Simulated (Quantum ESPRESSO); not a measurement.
# Re(0001), 4 layers: test of the smearing, part 2 of 3

Which setting serves for Re(0001), 4 layers? The runs below step through one kind of setting.

Quantum ESPRESSO 7.5; plane-wave DFT, PBE, GBRV ultrasoft pseudopotentials.

So far. Step 2 (Ground state: mv smearing, 0.01 Ry): Inside the slab this potential holds the local part of the pseudopotentials, which can be repulsive at the nuclei; only its value in the vacuum has a meaning of its own. Step 3 (SCF with pw.x: mv smearing, 0.02 Ry): Counted from each run's own zero (the Fermi level), the vacuum level differs from the first run's by -16 meV.

### 4. SCF with pw.x: mv smearing, 0.04 Ry

The input, c2.in:

```
&control
  prefix = 'c2'
  outdir = './out'
  pseudo_dir = './pseudo'
  calculation = 'scf'
  tprnfor = .true.
/
&system
  ibrav = 0
  nat = 4
  ntyp = 1
  ecutwfc = 40
  ecutrho = 200
  occupations = 'smearing'
  smearing = 'mv'
  degauss = 0.04
  assume_isolated = 'esm'
  esm_bc = 'bc1'
/
&electrons
  conv_thr = 1e-07
  mixing_beta = 0.4
  electron_maxstep = 120
  mixing_mode = 'local-TF'
/
ATOMIC_SPECIES
  Re  186.2070  re_pbe_v1.2.uspp.F.UPF
CELL_PARAMETERS angstrom
  2.76000000000000 0.00000000000000 0.00000000000000
  1.38000000000000 2.39023011444505 0.00000000000000
  0.00000000000000 0.00000000000000 22.68610000000000
ATOMIC_POSITIONS crystal
  Re  0.666666666700 0.666666666700 -0.147361159477
  Re  0.000000000000 0.000000000000 -0.049120386492
  Re  0.666666666700 0.666666666700 0.049120386492
  Re  0.000000000000 0.000000000000 0.147361159477
K_POINTS automatic
  12 12 1 0 0 0
```

The run is started by

```
$ OMP_NUM_THREADS=1 mpirun -n 4 pw.x -nk 4 -in c2.in > c2.out
```

Log:

```text
[banner, memory and clock lines left out]
Program PWSCF v.7.5 starts
[...]
Message from routine setup:
[...]
number of electrons       =        60.00
     number of Kohn-Sham states=           36
     kinetic-energy cutoff     =      40.0000  Ry
     charge density cutoff     =     200.0000  Ry
[...]
number of k points=    19  Marzari-Vanderbilt smearing, width (Ry)=  0.0400
[...]
Dense  grid:    48295 G-vectors     FFT dimensions: (  24,  24, 200)
[...]
negative rho (up, down):  5.218E-01 0.000E+00
     Starting wfcs are   52 randomized atomic wfcs
[...]
negative rho (up, down):  5.244E-01 0.000E+00
[...]
estimated scf accuracy    <       0.83731169 Ry
[...]
negative rho (up, down):  5.371E-01 0.000E+00
[...]
estimated scf accuracy    <       0.46906153 Ry
[...]
negative rho (up, down):  5.357E-01 0.000E+00
[...]
estimated scf accuracy    <       0.03685003 Ry
[...]
negative rho (up, down):  5.364E-01 0.000E+00
[...]
estimated scf accuracy    <       0.01677099 Ry
[...]
negative rho (up, down):  5.341E-01 0.000E+00
[...]
estimated scf accuracy    <       0.00272012 Ry
[...]
negative rho (up, down):  5.303E-01 0.000E+00
[...]
estimated scf accuracy    <       0.00131934 Ry
[...]
negative rho (up, down):  5.304E-01 0.000E+00
[...]
estimated scf accuracy    <       0.00804224 Ry
[...]
negative rho (up, down):  5.298E-01 0.000E+00
[...]
estimated scf accuracy    <       0.00076367 Ry
[...]
negative rho (up, down):  5.297E-01 0.000E+00
[...]
estimated scf accuracy    <       0.00019054 Ry
[...]
negative rho (up, down):  5.297E-01 0.000E+00
[...]
estimated scf accuracy    <       0.00005444 Ry
[...]
negative rho (up, down):  5.296E-01 0.000E+00
[...]
estimated scf accuracy    <       0.00008365 Ry
[...]
negative rho (up, down):  5.294E-01 0.000E+00
[...]
estimated scf accuracy    <       0.00001746 Ry
[...]
negative rho (up, down):  5.295E-01 0.000E+00
[...]
estimated scf accuracy    <       0.00000073 Ry
[...]
negative rho (up, down):  5.294E-01 0.000E+00
[...]
estimated scf accuracy    <       0.00002616 Ry
[...]
negative rho (up, down):  5.295E-01 0.000E+00
[...]
estimated scf accuracy    <       0.00000128 Ry
[...]
negative rho (up, down):  5.295E-01 0.000E+00
[...]
estimated scf accuracy    <       0.00000141 Ry
[...]
negative rho (up, down):  5.295E-01 0.000E+00
[...]
estimated scf accuracy    <       0.00000047 Ry
[...]
negative rho (up, down):  5.295E-01 0.000E+00
[...]
estimated scf accuracy    <       0.00000012 Ry
[...]
negative rho (up, down):  5.295E-01 0.000E+00
[...]
the Fermi energy is    -5.0459 ev
!    total energy              =    -762.45407625 Ry
     estimated scf accuracy    <       0.00000003 Ry
     smearing contrib. (-TS)   =       0.00839563 Ry
     internal energy E=F+TS    =    -762.46247188 Ry
[...]
one-electron contribution =   10510.35330738 Ry
     hartree contribution      =   -5278.81809299 Ry
     xc contribution           =    -210.05089916 Ry
     ewald contribution        =   -5783.94678711 Ry
     convergence has been achieved in  19 iterations
     negative rho (up, down):  5.295E-01 0.000E+00
[...]
Total force =     0.081696     Total SCF correction =     0.000798
[...]
```

Elapsed: 67 s, on 4 MPI ranks of Intel Xeon 6975P-C (Granite Rapids), shared host; peak memory 0.77 GiB; 4.4 min of CPU time.

Numbers from this step:

* free energy: -10373.7162 eV
* Fermi energy: -5.046 eV
* vacuum line at the lower end of the cell, over the Fermi level: 5.046 eV
* vacuum line at the upper end of the cell, over the Fermi level: 5.046 eV

The program's own clock; routines nest. Time by routine:

| routine | wall time (s) | calls |
| --- | --- | --- |
| PWSCF | 65.92 | 1 |
| electrons | 62.15 | 1 |
| c_bands | 43.33 | 20 |
| cegterg | 35.41 | 100 |
| h_psi | 25.43 | 850 |
| vloc_psi | 19.84 | 850 |
| fftw | 18.81 | 30408 |
| sum_band | 8.66 | 20 |
| mix_rho | 5.48 | 20 |
| newd | 3.79 | 20 |
| calbec | 3.67 | 970 |
| ffts | 3.17 | 2252 |
| init_run | 3.03 | 1 |
| h_psi:calbec | 2.89 | 850 |

Counted from each run's own zero (the Fermi level), the vacuum level differs from the first run's by -75 meV.

### 5. Ground state: mp smearing, 0.02 Ry

c3.in, as its differences from the input of step 4:

```diff
@@ -1,3 +1,3 @@
 &control
-  prefix = 'c2'
+  prefix = 'c3'
   outdir = './out'
@@ -14,4 +14,4 @@
   occupations = 'smearing'
-  smearing = 'mv'
-  degauss = 0.04
+  smearing = 'mp'
+  degauss = 0.02
   assume_isolated = 'esm'
```

The run is started by

```
$ OMP_NUM_THREADS=1 mpirun -n 4 pw.x -nk 4 -in c3.in > c3.out
```

Log:

```text
[banner, memory and clock lines left out]
Program PWSCF v.7.5 starts
[...]
Message from routine setup:
[...]
number of electrons       =        60.00
     number of Kohn-Sham states=           36
     kinetic-energy cutoff     =      40.0000  Ry
     charge density cutoff     =     200.0000  Ry
[...]
number of k points=    19  Methfessel-Paxton smearing, width (Ry)=  0.0200
[...]
Dense  grid:    48295 G-vectors     FFT dimensions: (  24,  24, 200)
[...]
negative rho (up, down):  5.218E-01 0.000E+00
     Starting wfcs are   52 randomized atomic wfcs
[...]
negative rho (up, down):  5.243E-01 0.000E+00
[...]
estimated scf accuracy    <       0.85647782 Ry
[...]
negative rho (up, down):  5.361E-01 0.000E+00
[...]
estimated scf accuracy    <       0.47358407 Ry
[...]
negative rho (up, down):  5.349E-01 0.000E+00
[...]
estimated scf accuracy    <       0.04399280 Ry
[...]
negative rho (up, down):  5.362E-01 0.000E+00
[...]
estimated scf accuracy    <       0.02921066 Ry
[...]
negative rho (up, down):  5.346E-01 0.000E+00
[...]
estimated scf accuracy    <       0.00225972 Ry
[...]
negative rho (up, down):  5.360E-01 0.000E+00
[...]
estimated scf accuracy    <       0.00304778 Ry
[...]
negative rho (up, down):  5.285E-01 0.000E+00
[...]
estimated scf accuracy    <       0.00631179 Ry
[...]
negative rho (up, down):  5.290E-01 0.000E+00
[...]
estimated scf accuracy    <       0.00163603 Ry
[...]
negative rho (up, down):  5.300E-01 0.000E+00
[...]
estimated scf accuracy    <       0.00091695 Ry
[...]
negative rho (up, down):  5.297E-01 0.000E+00
[...]
estimated scf accuracy    <       0.00012576 Ry
[...]
negative rho (up, down):  5.292E-01 0.000E+00
[...]
estimated scf accuracy    <       0.00024425 Ry
[...]
negative rho (up, down):  5.290E-01 0.000E+00
[...]
estimated scf accuracy    <       0.00005468 Ry
[...]
negative rho (up, down):  5.292E-01 0.000E+00
[...]
estimated scf accuracy    <       0.00000804 Ry
[...]
negative rho (up, down):  5.293E-01 0.000E+00
[...]
estimated scf accuracy    <       0.00002145 Ry
[...]
negative rho (up, down):  5.292E-01 0.000E+00
[...]
estimated scf accuracy    <       0.00000464 Ry
[...]
negative rho (up, down):  5.293E-01 0.000E+00
[...]
estimated scf accuracy    <       0.00000136 Ry
[...]
negative rho (up, down):  5.292E-01 0.000E+00
[...]
estimated scf accuracy    <       0.00000067 Ry
[...]
negative rho (up, down):  5.293E-01 0.000E+00
[...]
the Fermi energy is    -5.1055 ev
!    total energy              =    -762.45822843 Ry
     estimated scf accuracy    <       0.00000008 Ry
     smearing contrib. (-TS)   =       0.00016302 Ry
     internal energy E=F+TS    =    -762.45839145 Ry
[...]
one-electron contribution =   10510.32131400 Ry
     hartree contribution      =   -5278.77926586 Ry
     xc contribution           =    -210.05365249 Ry
     ewald contribution        =   -5783.94678711 Ry
     convergence has been achieved in  18 iterations
     negative rho (up, down):  5.293E-01 0.000E+00
[...]
Total force =     0.102317     Total SCF correction =     0.000676
[...]
```

It took 59 s on 4 MPI ranks; peak memory 0.78 GiB.

Numbers from this step:

- free energy: -10373.7727 eV
- Fermi energy: -5.106 eV
- vacuum line at the lower end of the cell, over the Fermi level: 5.105 eV
- vacuum line at the upper end of the cell, over the Fermi level: 5.105 eV

The program's own clock; routines nest. Time by routine:

| routine | wall time (s) | calls |
| --- | --- | --- |
| PWSCF | 57.84 | 1 |
| electrons | 54.19 | 1 |
| c_bands | 36.29 | 19 |
| cegterg | 28.45 | 95 |
| h_psi | 20.85 | 673 |
| vloc_psi | 16.32 | 673 |
| fftw | 16.05 | 25114 |
| sum_band | 8.46 | 19 |
| mix_rho | 4.88 | 19 |
| newd | 3.72 | 19 |
| calbec | 3.09 | 788 |
| ffts | 2.85 | 2127 |
| init_run | 2.84 | 1 |
| h_psi:calbec | 2.33 | 673 |

Counted from each run's own zero (the Fermi level), the vacuum level differs from the first run's by -16 meV.

### 6. SCF with pw.x: gaussian smearing, 0.01 Ry

c4.in, as its differences from the input of step 5:

```diff
@@ -1,3 +1,3 @@
 &control
-  prefix = 'c3'
+  prefix = 'c4'
   outdir = './out'
@@ -14,4 +14,4 @@
   occupations = 'smearing'
-  smearing = 'mp'
-  degauss = 0.02
+  smearing = 'gaussian'
+  degauss = 0.01
   assume_isolated = 'esm'
```

The run is started by

```
$ OMP_NUM_THREADS=1 mpirun -n 4 pw.x -nk 4 -in c4.in > c4.out
```

Log:

```text
[banner, memory and clock lines left out]
Program PWSCF v.7.5 starts
[...]
Message from routine setup:
[...]
number of electrons       =        60.00
     number of Kohn-Sham states=           36
     kinetic-energy cutoff     =      40.0000  Ry
     charge density cutoff     =     200.0000  Ry
[...]
number of k points=    19  Gaussian smearing, width (Ry)=  0.0100
[...]
Dense  grid:    48295 G-vectors     FFT dimensions: (  24,  24, 200)
[...]
negative rho (up, down):  5.218E-01 0.000E+00
     Starting wfcs are   52 randomized atomic wfcs
[...]
negative rho (up, down):  5.243E-01 0.000E+00
[...]
estimated scf accuracy    <       0.85603434 Ry
[...]
negative rho (up, down):  5.359E-01 0.000E+00
[...]
estimated scf accuracy    <       0.47291890 Ry
[...]
negative rho (up, down):  5.348E-01 0.000E+00
[...]
estimated scf accuracy    <       0.04510901 Ry
[...]
negative rho (up, down):  5.359E-01 0.000E+00
[...]
estimated scf accuracy    <       0.03282451 Ry
[...]
negative rho (up, down):  5.346E-01 0.000E+00
[...]
estimated scf accuracy    <       0.00150481 Ry
[...]
negative rho (up, down):  5.356E-01 0.000E+00
[...]
estimated scf accuracy    <       0.00239578 Ry
[...]
negative rho (up, down):  5.263E-01 0.000E+00
[...]
estimated scf accuracy    <       0.00414813 Ry
[...]
negative rho (up, down):  5.277E-01 0.000E+00
[...]
estimated scf accuracy    <       0.01126752 Ry
[...]
negative rho (up, down):  5.302E-01 0.000E+00
[...]
estimated scf accuracy    <       0.00668570 Ry
[...]
negative rho (up, down):  5.305E-01 0.000E+00
[...]
estimated scf accuracy    <       0.00025306 Ry
[...]
negative rho (up, down):  5.298E-01 0.000E+00
[...]
estimated scf accuracy    <       0.00064284 Ry
[...]
negative rho (up, down):  5.292E-01 0.000E+00
[...]
estimated scf accuracy    <       0.00018003 Ry
[...]
negative rho (up, down):  5.294E-01 0.000E+00
[...]
estimated scf accuracy    <       0.00000589 Ry
[...]
negative rho (up, down):  5.291E-01 0.000E+00
[...]
estimated scf accuracy    <       0.00006440 Ry
[...]
negative rho (up, down):  5.292E-01 0.000E+00
[...]
estimated scf accuracy    <       0.00000077 Ry
[...]
negative rho (up, down):  5.292E-01 0.000E+00
[...]
estimated scf accuracy    <       0.00000463 Ry
[...]
negative rho (up, down):  5.292E-01 0.000E+00
[...]
estimated scf accuracy    <       0.00000182 Ry
[...]
negative rho (up, down):  5.292E-01 0.000E+00
[...]
estimated scf accuracy    <       0.00000124 Ry
[...]
negative rho (up, down):  5.292E-01 0.000E+00
[...]
estimated scf accuracy    <       0.00000095 Ry
[...]
negative rho (up, down):  5.292E-01 0.000E+00
[...]
the Fermi energy is    -5.1131 ev
!    total energy              =    -762.45959754 Ry
     estimated scf accuracy    <       0.00000007 Ry
     smearing contrib. (-TS)   =      -0.00260702 Ry
     internal energy E=F+TS    =    -762.45699052 Ry
[...]
one-electron contribution =   10510.31963020 Ry
     hartree contribution      =   -5278.77507219 Ry
     xc contribution           =    -210.05476142 Ry
     ewald contribution        =   -5783.94678711 Ry
     convergence has been achieved in  20 iterations
     negative rho (up, down):  5.292E-01 0.000E+00
[...]
Total force =     0.102223     Total SCF correction =     0.001329
[...]
```

Elapsed: 68 s, on 4 MPI ranks; peak memory 0.78 GiB; 4.5 min of CPU time.

This step gave:

```
free energy                                                    : -10373.7913 eV
energy at zero smearing                                        : -10373.7736 eV
Fermi energy                                                   : -5.113 eV
vacuum line at the lower end of the cell, over the Fermi level : 5.113 eV
vacuum line at the upper end of the cell, over the Fermi level : 5.113 eV
```

The program's own clock; routines nest. Time by routine:

| routine | wall time (s) | calls |
| --- | --- | --- |
| PWSCF | 67.71 | 1 |
| electrons | 63.97 | 1 |
| c_bands | 44.65 | 21 |
| cegterg | 32.23 | 105 |
| h_psi | 23.12 | 782 |
| vloc_psi | 18.01 | 782 |
| fftw | 17.03 | 29958 |
| sum_band | 9.46 | 21 |
| mix_rho | 4.84 | 21 |
| newd | 4.22 | 21 |
| calbec | 3.34 | 907 |
| init_run | 2.84 | 1 |
| ffts | 2.68 | 2341 |
| h_psi:calbec | 2.63 | 782 |

Counted from each run's own zero (the Fermi level), the vacuum level differs from the first run's by -8 meV.

### 7. Ground state: gaussian smearing, 0.03 Ry

c5.in, as its differences from the input of step 6:

```diff
@@ -1,3 +1,3 @@
 &control
-  prefix = 'c4'
+  prefix = 'c5'
   outdir = './out'
@@ -15,3 +15,3 @@
   smearing = 'gaussian'
-  degauss = 0.01
+  degauss = 0.03
   assume_isolated = 'esm'
```

The run is started by

```
$ OMP_NUM_THREADS=1 mpirun -n 4 pw.x -nk 4 -in c5.in > c5.out
```

Log:

```text
[banner, memory and clock lines left out]
Program PWSCF v.7.5 starts
[...]
Message from routine setup:
[...]
number of electrons       =        60.00
     number of Kohn-Sham states=           36
     kinetic-energy cutoff     =      40.0000  Ry
     charge density cutoff     =     200.0000  Ry
[...]
number of k points=    19  Gaussian smearing, width (Ry)=  0.0300
[...]
Dense  grid:    48295 G-vectors     FFT dimensions: (  24,  24, 200)
[...]
negative rho (up, down):  5.218E-01 0.000E+00
     Starting wfcs are   52 randomized atomic wfcs
[...]
negative rho (up, down):  5.242E-01 0.000E+00
[...]
estimated scf accuracy    <       0.83226239 Ry
[...]
negative rho (up, down):  5.367E-01 0.000E+00
[...]
estimated scf accuracy    <       0.46642367 Ry
[...]
negative rho (up, down):  5.360E-01 0.000E+00
[...]
estimated scf accuracy    <       0.03627099 Ry
[...]
negative rho (up, down):  5.365E-01 0.000E+00
[...]
estimated scf accuracy    <       0.01446376 Ry
[...]
negative rho (up, down):  5.349E-01 0.000E+00
[...]
estimated scf accuracy    <       0.00304183 Ry
[...]
negative rho (up, down):  5.315E-01 0.000E+00
[...]
estimated scf accuracy    <       0.00126204 Ry
[...]
negative rho (up, down):  5.300E-01 0.000E+00
[...]
estimated scf accuracy    <       0.00428648 Ry
[...]
negative rho (up, down):  5.295E-01 0.000E+00
[...]
estimated scf accuracy    <       0.00128855 Ry
[...]
negative rho (up, down):  5.296E-01 0.000E+00
[...]
estimated scf accuracy    <       0.00078829 Ry
[...]
negative rho (up, down):  5.297E-01 0.000E+00
[...]
estimated scf accuracy    <       0.00003845 Ry
[...]
negative rho (up, down):  5.296E-01 0.000E+00
[...]
estimated scf accuracy    <       0.00020792 Ry
[...]
negative rho (up, down):  5.295E-01 0.000E+00
[...]
estimated scf accuracy    <       0.00009675 Ry
[...]
negative rho (up, down):  5.291E-01 0.000E+00
[...]
estimated scf accuracy    <       0.00001119 Ry
[...]
negative rho (up, down):  5.292E-01 0.000E+00
[...]
estimated scf accuracy    <       0.00024665 Ry
[...]
negative rho (up, down):  5.292E-01 0.000E+00
[...]
estimated scf accuracy    <       0.00010958 Ry
[...]
negative rho (up, down):  5.293E-01 0.000E+00
[...]
estimated scf accuracy    <       0.00007531 Ry
[...]
negative rho (up, down):  5.293E-01 0.000E+00
[...]
estimated scf accuracy    <       0.00000644 Ry
[...]
negative rho (up, down):  5.292E-01 0.000E+00
[...]
estimated scf accuracy    <       0.00000298 Ry
[...]
negative rho (up, down):  5.293E-01 0.000E+00
[...]
estimated scf accuracy    <       0.00000797 Ry
[...]
negative rho (up, down):  5.293E-01 0.000E+00
[...]
estimated scf accuracy    <       0.00000140 Ry
[...]
negative rho (up, down):  5.293E-01 0.000E+00
[...]
estimated scf accuracy    <       0.00000025 Ry
[...]
negative rho (up, down):  5.293E-01 0.000E+00
[...]
the Fermi energy is    -5.0506 ev
!    total energy              =    -762.46896855 Ry
     estimated scf accuracy    <       0.00000004 Ry
     smearing contrib. (-TS)   =      -0.02157759 Ry
     internal energy E=F+TS    =    -762.44739096 Ry
[...]
one-electron contribution =   10510.46787364 Ry
     hartree contribution      =   -5278.91496485 Ry
     xc contribution           =    -210.05351264 Ry
     ewald contribution        =   -5783.94678711 Ry
     convergence has been achieved in  22 iterations
     negative rho (up, down):  5.293E-01 0.000E+00
[...]
Total force =     0.094899     Total SCF correction =     0.001152
[...]
```

Run time: 70 s. Hardware: 4 MPI ranks; peak memory 0.78 GiB.

This step gave:

* free energy: -10373.9188 eV
* energy at zero smearing: -10373.7720 eV
* Fermi energy: -5.051 eV
* vacuum line at the lower end of the cell, over the Fermi level: 5.051 eV
* vacuum line at the upper end of the cell, over the Fermi level: 5.051 eV

The program's own clock; routines nest. Time by routine:

| routine | wall time (s) | calls |
| --- | --- | --- |
| PWSCF | 69.21 | 1 |
| electrons | 65.58 | 1 |
| c_bands | 44.32 | 23 |
| cegterg | 35.22 | 115 |
| h_psi | 25.32 | 865 |
| vloc_psi | 19.76 | 865 |
| fftw | 19.16 | 31694 |
| sum_band | 9.92 | 23 |
| mix_rho | 5.93 | 23 |
| newd | 4.4 | 23 |
| calbec | 3.67 | 1000 |
| ffts | 3.44 | 2595 |
| h_psi:calbec | 2.87 | 865 |
| init_run | 2.78 | 1 |

Counted from each run's own zero (the Fermi level), the vacuum level differs from the first run's by -71 meV.

[end of part 2 of 3]

[Logs are printed without paths, hosts, clocks, repeated set-up lines and the standing remarks that a program may print on its own settings, such as how far it seeks lower states.]

[Hosts, paths, dates, database ids (printed as entryN), source tags and the programs' standing remarks are cut or masked in the printed files.]

[Maps of the electrostatic potential energy from the unnamed code leave out the sawtooth potential of an applied field or a dipole correction, so their vacuum need not be flat; planar profiles and work functions include it.]
